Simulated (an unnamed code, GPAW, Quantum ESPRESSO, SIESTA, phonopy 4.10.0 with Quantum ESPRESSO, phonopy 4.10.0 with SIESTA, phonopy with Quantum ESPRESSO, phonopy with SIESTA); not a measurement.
**TlW (Pm-3m): zone-centre modes from displaced atoms**

Is this structure of TlW (Pm-3m) stable at the zone centre, and do the programs agree?

Main program and level: Quantum ESPRESSO 7.5; DFT LDA, scalar-relativistic, plane waves, JTH PAW pseudopotentials (first level).

Report form: the programs' logs are mostly left out.

The structure was built from a prototype and need not be the compound's stable phase.

## (1) The starting structure

The structure is cubic, space group Pm-3m (No. 221). The conventional cell has a = 3.491 Å, b = 3.491 Å, c = 3.491 Å, α = 90.00°, β = 90.00°, γ = 90.00°. Tl has 8 W at 3.02 Å nearest. Nearest to W lie 8 Tl at 3.02 Å. Farther neighbours are not listed.

Coordinates:

```cif
data_structure
_symmetry_space_group_name_H-M 'Pm-3m'
_symmetry_Int_Tables_number 221
_cell_length_a 3.4914
_cell_length_b 3.4914
_cell_length_c 3.4914
_cell_angle_alpha 90.000
_cell_angle_beta 90.000
_cell_angle_gamma 90.000
_cell_volume 42.56
loop_
_atom_site_label
_atom_site_type_symbol
_atom_site_symmetry_multiplicity
_atom_site_Wyckoff_symbol
_atom_site_fract_x
_atom_site_fract_y
_atom_site_fract_z
_atom_site_occupancy
Tl1 Tl 1 a 0.00000 0.00000 0.00000 1
W1 W 1 b 0.50000 0.50000 0.50000 1
```

## (2) A first look

A cheap run with smearing and empty bands tells whether the crystal has a gap, which sets the smearing width and the k meshes later on.

This step: DFT LDA, scalar-relativistic, plane waves, PAW; PAW set soft_1 (unnamed code).

input.yaml

```yaml
crystal:
  lattice:
    - [3.49140749, 0.0, 0.0]
    - [0.0, 3.49140749, 0.0]
    - [0.0, 0.0, 3.49140749]
  atoms:
    - { symbol: Tl, position: [0.0, 0.0, 0.0] }
    - { symbol: W, position: [0.5, 0.5, 0.5] }
kpoints:
  mp_grid: { grid: [6, 6, 6] }
hamiltonian:
  xc: lda
  pseudopotentials: { kind: paw, paw: { folder: soft_1 }, xc_functional: pbe }
scf:
  occupations: { method: gaussian, width: 0.1 }
output:
  forces: true
  stress: true
  eigenvalues: true
```

On the command line:

```sh
> dft run input.yaml --threads 4 --pin off --max-ram 9216MiB --backend cpu --events-out ev --progress --plain --runs-dir out
```

The job ended after 0.82 s (4 threads of Arm Neoverse V2, shared host; peak memory 0.21 GiB; 1.5 s of CPU time).

Worked out from the results:

* pressure: -21.11 GPa
* volume per atom: 21.28 Å³
* gap on the k-mesh: 0 eV

No gap opens on this mesh, so smearing is kept; the start stands at -21 GPa.

## (3) The level's own cell, Quantum ESPRESSO LDA

A level has its own equilibrium cell, which is sought here; levels that aren't relaxed below take the first one's cell. Plane waves with JTH PAW potentials: the basis doesn't move with the atoms and converges with the cutoff.

This step: DFT LDA, scalar-relativistic, plane waves, JTH PAW pseudopotentials (Quantum ESPRESSO 7.5).

relax.py

```python
import os
import numpy as np
from ase.io import read, write
from ase.calculators.espresso import Espresso, EspressoProfile
from ase.constraints import FixSymmetry
from ase.optimize import BFGS
from ase.filters import FrechetCellFilter

def calculator(label):
    return Espresso(profile=EspressoProfile(command='mpirun -n 4 pw.x -nk 4', pseudo_dir=os.path.abspath('pseudo')), directory=label,
                    pseudopotentials={'Tl': 'Tl.upf', 'W': 'W.upf'}, kpts=(12, 12, 12),
                    input_data=dict(ecutwfc=54.0, ecutrho=270.0, occupations='smearing', smearing='fd', degauss=0.00735, conv_thr=1e-10,
                                    mixing_beta=0.7, electron_maxstep=200, tprnfor=True, tstress=True, disk_io='none'))

atoms = read('POSCAR')
atoms.set_constraint(FixSymmetry(atoms, symprec=1e-3))
atoms.calc = calculator('relax')
opt = BFGS(FrechetCellFilter(atoms), trajectory='relax.traj')
if not opt.run(fmax=0.002, steps=80):
    raise RuntimeError('relaxation not converged')
print('cell', atoms.cell.cellpar().round(4), 'volume per atom', round(atoms.get_volume() / len(atoms), 4))
```

POSCAR

```
Tl W 
 1.0000000000000000
     3.4914074899999998    0.0000000000000000    0.0000000000000000
     0.0000000000000000    3.4914074899999998    0.0000000000000000
     0.0000000000000000    0.0000000000000000    3.4914074899999998
 Tl  W  
   1   1
Direct
  0.0000000000000000  0.0000000000000000  0.0000000000000000
  0.5000000000000000  0.5000000000000000  0.5000000000000000
```

On the command line:

```sh
> python relax.py
```

Step by step:

```
step  energy less that of the first step (eV)  volume (Å³)
   1                                   0.0000        42.56
   2                                  -0.2960        40.04
   3                                  -0.5052        34.04
   4                                  -0.5477        35.80
   5                                  -0.5483        35.53
   6                                  -0.5482        35.52
```

```
conventional cell, symmetrised  before  after   change
                         a (Å)   3.491  3.287   -5.9 %
                         b (Å)   3.491  3.287   -5.9 %
                         c (Å)   3.491  3.287   -5.9 %
              volume (Å³/atom)   21.28  17.76  -16.5 %
```

The relaxed structure:

```cif
data_structure
_symmetry_space_group_name_H-M 'P 1'
_symmetry_Int_Tables_number 1
_cell_length_a 3.2871
_cell_length_b 3.2871
_cell_length_c 3.2871
_cell_angle_alpha 90.000
_cell_angle_beta 90.000
_cell_angle_gamma 90.000
_cell_volume 35.52
loop_
_atom_site_label
_atom_site_type_symbol
_atom_site_fract_x
_atom_site_fract_y
_atom_site_fract_z
_atom_site_occupancy
Tl1 Tl 0.00000 0.00000 0.00000 1
W2 W 0.50000 0.50000 0.50000 1
```

Numbers from this step:

```
volume per atom : 17.76 Å³
```

The cutoff is raised for this step, since the stress converges more slowly than the forces and a low one would shrink the cell.

## (4) Displaced cells, Quantum ESPRESSO LDA (own cell)

At the zone centre all cells move alike, so single atoms of the unit cell are moved, by 0.03 Å along the few directions that symmetry leaves unlike.

forces.py

```python
import os
import numpy as np
from ase.io import read, write
from ase.calculators.espresso import Espresso, EspressoProfile
from glob import glob

def calculator(label):
    return Espresso(profile=EspressoProfile(command='mpirun -n 4 pw.x -nk 4', pseudo_dir=os.path.abspath('pseudo')), directory=label,
                    pseudopotentials={'Tl': 'Tl.upf', 'W': 'W.upf'}, kpts=(12, 12, 12),
                    input_data=dict(ecutwfc=40.0, ecutrho=200.0, occupations='smearing', smearing='fd', degauss=0.00735, conv_thr=1e-10,
                                    mixing_beta=0.7, electron_maxstep=200, tprnfor=True, tstress=False, disk_io='none'))

forces = []
for name in sorted(glob('POSCAR-*')):
    atoms = read(name, format='vasp')
    atoms.calc = calculator(name.replace('POSCAR', 'disp'))
    forces.append(atoms.get_forces())
    print(name, 'energy', round(atoms.get_potential_energy(), 6), 'eV  largest force', round(float(abs(forces[-1]).max()), 5), 'eV/A', flush=True)
np.save('forces.npy', np.array(forces))
```

POSCAR

```
Tl W 
 1.0000000000000000
     3.2871166000000009    0.0000000000000000    0.0000000000000000
     0.0000000000000000    3.2871166000000009    0.0000000000000000
     0.0000000000000000    0.0000000000000000    3.2871166000000009
 Tl  W  
   1   1
Direct
  0.0000000000000000  0.0000000000000000  0.0000000000000000
  0.5000000000000000  0.5000000000000000  0.5000000000000000
```

displace.py

```python
import phonopy
from phonopy.interface.calculator import read_crystal_structure, write_supercells_with_displacements

cell, info = read_crystal_structure('POSCAR', interface_mode='vasp')
ph = phonopy.Phonopy(cell, supercell_matrix=[1, 1, 1], primitive_matrix='P')
ph.generate_displacements(distance=0.03)
write_supercells_with_displacements('vasp', ph.supercell, ph.supercells_with_displacements)
ph.save('phonopy_disp.yaml')
print(len(ph.supercells_with_displacements), 'displaced supercells of', len(ph.supercell), 'atoms')
```

On the command line:

```sh
> python displace.py
> python forces.py
```

The largest force component is 0.31 eV/Å. The forces are taken at 40 Ry, well under the cutoff of the relaxation, so they carry a larger basis error.

## (5) From forces to phonons, Quantum ESPRESSO LDA (own cell)

Forces over shifts give the constants, symmetry fills in the rest, and the drift of the forces is removed so that the acoustic modes vanish at Γ.

phonons.py

```python
import numpy as np
import phonopy

ph = phonopy.load('phonopy_disp.yaml', produce_fc=False, is_nac=False)
f = np.load('forces.npy')
ph.forces = f - f.mean(axis=1, keepdims=True)
ph.produce_force_constants()
ph.symmetrize_force_constants()
ph.run_qpoints([[0, 0, 0]])
print('THz', np.round(ph.qpoints.frequencies[0], 3))
ph.set_irreps([0, 0, 0], degeneracy_tolerance=0.05)
ph.show_irreps()
```

On the command line:

```sh
> python phonons.py
```

Numbers from this step:

* highest optical zone-centre mode (no LO-TO term): 171.0 cm⁻¹
* lowest optical zone-centre mode: 171.0 cm⁻¹

No LO-TO term; unit eigenvectors of the mass-weighted matrix. Modes at Γ, with each element's share of the kinetic energy:

```
mode  frequency (cm⁻¹)  symmetry  Tl %  W %
   1               0.0       T1u    53   47
   2               0.0       T1u    53   47
   3               0.0       T1u    53   47
   4             171.0       T1u    47   53
   5             171.0       T1u    47   53
   6             171.0       T1u    47   53
```

Displacements in mode 4 (171.0 cm⁻¹), the largest set to 1:
```
Tl1  0.00  0.00 -0.90
W2   0.00  0.00  1.00
```

The lowest optical mode at Γ lies at 171 cm⁻¹.

## (6) Forces on displaced atoms, SIESTA LDA TZP

Strictly confined atomic orbitals (TZP) keep the basis small; forces then carry an error of the basis and a ripple from the real-space grid.

This step: DFT LDA, numerical atomic orbitals (TZP), PseudoDojo norm-conserving pseudopotentials converted to PSML (SIESTA 5.4.2).

forces.py

```python
import os
import numpy as np
from ase.io import read, write
from ase.units import Rydberg
from ase.calculators.siesta import Siesta
from ase.calculators.siesta.parameters import Species
from glob import glob

def calculator(label):
    return Siesta(label='siesta', directory=label, command='mpirun -n 4 siesta < PREFIX.fdf > PREFIX.out', xc='PW92', basis_set='TZP',
                  energy_shift=0.01 * Rydberg, mesh_cutoff=800 * Rydberg, spin='non-polarized', pseudo_path=os.path.abspath('pseudo'), symlink_pseudos=True,
                  species=[Species(symbol=e, basis_set='TZP', pseudopotential=e + '.psml') for e in ['Tl', 'W']],
                  fdf_arguments={'kgrid.MonkhorstPack': ['12 0 0 0.0', '0 12 0 0.0', '0 0 12 0.0'], 'SCF.DM.Tolerance': 1e-6, 'MaxSCFIterations': 200, 'SCF.MustConverge': True,
                                 'ElectronicTemperature': '0.1 eV', 'SCF.Mixer.Weight': 0.2, 'SCF.Mixer.History': 8, 'Diag.ParallelOverK': True,
                                 'Grid.CellSampling': ['0.5 0.5 0.0', '0.5 0.0 0.5', '0.0 0.5 0.5']})

forces = []
for name in sorted(glob('POSCAR-*')):
    atoms = read(name, format='vasp')
    atoms.calc = calculator(name.replace('POSCAR', 'disp'))
    forces.append(atoms.get_forces())
    print(name, 'energy', round(atoms.get_potential_energy(), 6), 'eV  largest force', round(float(abs(forces[-1]).max()), 5), 'eV/A', flush=True)
np.save('forces.npy', np.array(forces))
```

POSCAR is that of step 4.

displace.py is that of step 4.

On the command line:

```sh
> python displace.py
> python forces.py
```

Worked out from the results:

* net force left over, by displaced cell: 3.30e-4, 3.40e-4 eV/Å

The largest force component is 0.34 eV/Å.

## (7) From forces to phonons, SIESTA LDA TZP

phonons.py is that of step 5.

On the command line:

```sh
> python phonons.py
```

Numbers from this step:

```yaml
highest_optical_zone_centre_mode_no_lo_to_term: 178.3 cm⁻¹
lowest_optical_zone_centre_mode: 178.3 cm⁻¹
```

No LO-TO term; unit eigenvectors of the mass-weighted matrix. Modes at Γ, with each element's share of the kinetic energy:

```
mode  frequency (cm⁻¹)  symmetry  Tl %  W %
   1               0.0       T1u    53   47
   2               0.0       T1u    53   47
   3               0.0       T1u    53   47
   4             178.3       T1u    47   53
   5             178.3       T1u    47   53
   6             178.3       T1u    47   53
```

The highest optical mode goes from 171 cm⁻¹ in the first level to 178 cm⁻¹ in the same cell.

## (8) The two compared: Quantum ESPRESSO LDA JTH PAW 40 (own cell) and SIESTA LDA TZP

Both runs label their modes, so like is set beside like.

The SIESTA run has an energy shift of 0.01 Ry.

Worked out from the results:

* root-mean-square difference: 7.32 cm⁻¹
* largest difference: 7.32 cm⁻¹

Optical modes, paired by symmetry label. Frequencies side by side, by row:

```
q (reciprocal lattice)  mode  Quantum ESPRESSO LDA JTH PAW 40 (own cell) (cm⁻¹)  SIESTA LDA TZP (cm⁻¹)
                 0 0 0     4                                                171                  178.3
                 0 0 0     5                                                171                  178.3
                 0 0 0     6                                                171                  178.3
```

The largest difference on the solved modes is 7.3 cm⁻¹, 4.3 % of the first level's highest frequency, on a mode that goes from 171 to 178 cm⁻¹.

## (9) Displaced cells, GPAW LDA dzp

Atomic orbitals (dzp) on a grid make a smaller and less complete basis than plane waves.

This step: DFT LDA, scalar-relativistic, numerical atomic orbitals (dzp), GPAW PAW setups (GPAW 26.7.0).

forces.py

```python
import os
import numpy as np
from ase.io import read, write
from gpaw import GPAW, FermiDirac
from glob import glob
from ase.parallel import parprint, world

def calculator(label):
    return GPAW(mode='lcao', basis='dzp', h=0.14, xc='LDA', kpts={'size': (12, 12, 12), 'gamma': True},
                occupations=FermiDirac(0.1), convergence={'density': 1e-7}, maxiter=200, txt=label + '.txt')

forces = []
for name in sorted(glob('POSCAR-*')):
    atoms = read(name, format='vasp')
    atoms.calc = calculator(name.replace('POSCAR', 'disp'))
    forces.append(atoms.get_forces())
    parprint(name, 'energy', round(atoms.get_potential_energy(), 6), 'eV  largest force', round(float(abs(forces[-1]).max()), 5), 'eV/A', flush=True)
if world.rank == 0:
    np.save('forces.npy', np.array(forces))
```

POSCAR is that of step 6.

displace.py is that of step 6.

On the command line:

```sh
> python displace.py
> mpirun -n 4 gpaw python forces.py
```

The run was cut off at its time limit.

The time allotted to this level ran out, so this level gives no phonons.

## (10) Forces on displaced atoms, SIESTA LDA DZP

Strictly confined atomic orbitals (DZP) keep the basis small; forces then carry an error of the basis and a ripple from the real-space grid.

This step: DFT LDA, numerical atomic orbitals (DZP), PseudoDojo norm-conserving pseudopotentials converted to PSML (SIESTA 5.4.2).

forces.py

```python
import os
import numpy as np
from ase.io import read, write
from ase.units import Rydberg
from ase.calculators.siesta import Siesta
from ase.calculators.siesta.parameters import Species
from glob import glob

def calculator(label):
    return Siesta(label='siesta', directory=label, command='mpirun -n 4 siesta < PREFIX.fdf > PREFIX.out', xc='PW92', basis_set='DZP',
                  energy_shift=0.002 * Rydberg, mesh_cutoff=800 * Rydberg, spin='non-polarized', pseudo_path=os.path.abspath('pseudo'), symlink_pseudos=True,
                  species=[Species(symbol=e, basis_set='DZP', pseudopotential=e + '.psml') for e in ['Tl', 'W']],
                  fdf_arguments={'kgrid.MonkhorstPack': ['12 0 0 0.0', '0 12 0 0.0', '0 0 12 0.0'], 'SCF.DM.Tolerance': 1e-6, 'MaxSCFIterations': 200, 'SCF.MustConverge': True,
                                 'ElectronicTemperature': '0.1 eV', 'SCF.Mixer.Weight': 0.2, 'SCF.Mixer.History': 8, 'Diag.ParallelOverK': True,
                                 'Grid.CellSampling': ['0.5 0.5 0.0', '0.5 0.0 0.5', '0.0 0.5 0.5']})

forces = []
for name in sorted(glob('POSCAR-*')):
    atoms = read(name, format='vasp')
    atoms.calc = calculator(name.replace('POSCAR', 'disp'))
    forces.append(atoms.get_forces())
    print(name, 'energy', round(atoms.get_potential_energy(), 6), 'eV  largest force', round(float(abs(forces[-1]).max()), 5), 'eV/A', flush=True)
np.save('forces.npy', np.array(forces))
```

POSCAR is that of step 9.

displace.py is that of step 9.

On the command line:

```sh
> python displace.py
> python forces.py
```

Numbers from this step:

```
net force left over, by displaced cell : 1.80e-4, 6.70e-4 eV/Å
```

The largest force component is 0.34 eV/Å.

## (11) Force constants by phonopy, SIESTA LDA DZP

phonons.py is that of step 7.

On the command line:

```sh
> python phonons.py
```

No LO-TO term; unit eigenvectors of the mass-weighted matrix. Modes at Γ, with each element's share of the kinetic energy:

(Unchanged from step 7.)

The highest optical mode goes from 171 cm⁻¹ in the first level to 178 cm⁻¹ in the same cell.

## (12) The two compared: Quantum ESPRESSO LDA JTH PAW 40 (own cell) and SIESTA LDA DZP

The SIESTA run has an energy shift of 0.002 Ry.

Numbers from this step:

```
root-mean-square difference : 7.38 cm⁻¹
largest difference          : 7.38 cm⁻¹
```

Optical modes, paired by symmetry label. Frequencies side by side, by row:

```
q (reciprocal lattice)  mode  Quantum ESPRESSO LDA JTH PAW 40 (own cell) (cm⁻¹)  SIESTA LDA DZP (cm⁻¹)
                 0 0 0     4                                                171                  178.3
                 0 0 0     5                                                171                  178.3
                 0 0 0     6                                                171                  178.3
```

The largest difference on the solved modes is 7.4 cm⁻¹, 4.3 % of the first level's highest frequency, on a mode that goes from 171 to 178 cm⁻¹.

## (13) All levels side by side

Results are set side by side.

Optical modes at the zone centre, no LO-TO term. Levels:

```
                                     level  volume (Å³/atom)  highest (cm⁻¹)  median (cm⁻¹)  lowest optical (cm⁻¹)  imaginary modes
Quantum ESPRESSO LDA JTH PAW 40 (own cell)             17.76             171            171                    171                0
                            SIESTA LDA TZP             17.76           178.3          178.3                  178.3                0
                            SIESTA LDA DZP             17.76           178.3          178.3                  178.3                0
```

The highest mode spans 171.0 to 178.3 cm⁻¹ over the rows.

## (14) What came out

```
space group after relaxation                                                : Pm-3m
highest and lowest optical mode, Quantum ESPRESSO LDA JTH PAW 40 (own cell) : 171 and 171 cm⁻¹
highest and lowest optical mode, SIESTA LDA TZP                             : 178 and 178 cm⁻¹
highest and lowest optical mode, SIESTA LDA DZP                             : 178 and 178 cm⁻¹
highest optical zone-centre mode (no LO-TO term) (first level)              : 171.0 cm⁻¹
```

What this shows: With Quantum ESPRESSO LDA the optical modes of TlW at the zone centre lie at 171 cm⁻¹, so it is stable at Γ. In the first level's cell, SIESTA LDA TZP misses Quantum ESPRESSO LDA JTH PAW 40 by 4.3 %, and SIESTA LDA DZP, the farthest, misses it by 4.3 % of its highest frequency (root mean square). SIESTA LDA TZP and SIESTA LDA DZP stand 0.035 % apart by the same measure, nearer to each other than either is to the first. No phonons were obtained from GPAW LDA dzp. No row of the table has an imaginary mode at the zone centre; other wavevectors were not solved. These are harmonic frequencies at zero temperature: anharmonic shifts and linewidths and thermal expansion are left out. Spin-orbit coupling is left out, which can matter for the heavy elements here. In a metal the frequencies hang on the k mesh and the smearing, most of all near Kohn anomalies. The runs are without spin polarisation, although the cell has an odd electron count or an open d or f shell, so a magnetic state was not tested. The unnamed code's run uses PAW files made for PBE under another functional. The structure is a hypothetical one, built on a prototype. The electrons are smeared by 0.1 eV in the forces, which acts like an electron temperature; in a metal or semimetal, modes can move by several per cent with it and with the k mesh.

[Host names and launcher messages were left out of these logs when they were recorded.]

[Logs are printed without paths, hosts, clocks, repeated set-up lines and the standing remarks that a program may print on its own settings, such as how far it seeks lower states.]

[Hosts, paths, dates, database ids (printed as entryN), source tags and the programs' standing remarks are cut or masked in the printed files.]
